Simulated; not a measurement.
Entries from a set of simulations; values are calculated unless marked as measured.

```json
{"subject": "The 2H-MoS2 monolayer under a gate", "lattice_ang": [[3.154, -0.0, -0.0], [-1.577, 2.7314, -0.0], [0.0, 0.0, 36.4349]], "atoms": [["S", 0.3333, 0.6667, 0.457], ["Mo", 0.0, 1.0, 0.5], ["S", 0.3333, 0.6667, 0.543]], "method": "plane-wave DFT, PBE-D3(BJ), built-in PAW (and 2 further levels or steps)", "program": "unnamed code", "settings_of_one_run": "cutoff 420 eV, 54×54×1 k-mesh, Fermi-Dirac occupations, smearing width 0.02585 eV, 1 layers, stack 2H-MoS2 monolayer, gates one, above, added electrons 0, PAW set soft 2, distance from the layer to a gate 6.5 Å", "cost": "12 runs, 9.3 min in all on 4 threads of Arm Neoverse V2, shared host (the runs of this entry)", "notes": "Spin-orbit coupling is left out, which matters for the bands of elements this heavy.", "results": {"gap_with_uncharged_gates": "1.78 eV", "gate_voltage_at_10x1e13_holes_per_cm2": "-10.98 V", "fermi_level_shift_at_10x1e13_holes_per_cm2": "-0.94 eV", "gate_voltage_at_10x1e13_electrons_per_cm2": "+10.48 V", "fermi_level_shift_at_10x1e13_electrons_per_cm2": "+0.95 eV", "total_capacitance_near_8x1e13_holes_per_cm2": "1.59 µF/cm²", "mean_quantum_capacitance_near_2x1e13_electrons_per_cm2": "66 µF/cm²"}}
```

[Logs are printed without paths, hosts, clocks, repeated set-up lines and the standing remarks that a program may print on its own settings, such as how far it seeks lower states.]

[Hosts, paths, dates, database ids (printed as entryN), source tags and the programs' standing remarks are cut or masked in the printed files.]

[Maps of the electrostatic potential energy from the program leave out the sawtooth potential of an applied field or a dipole correction, so their vacuum need not be flat; planar profiles and work functions include it.]
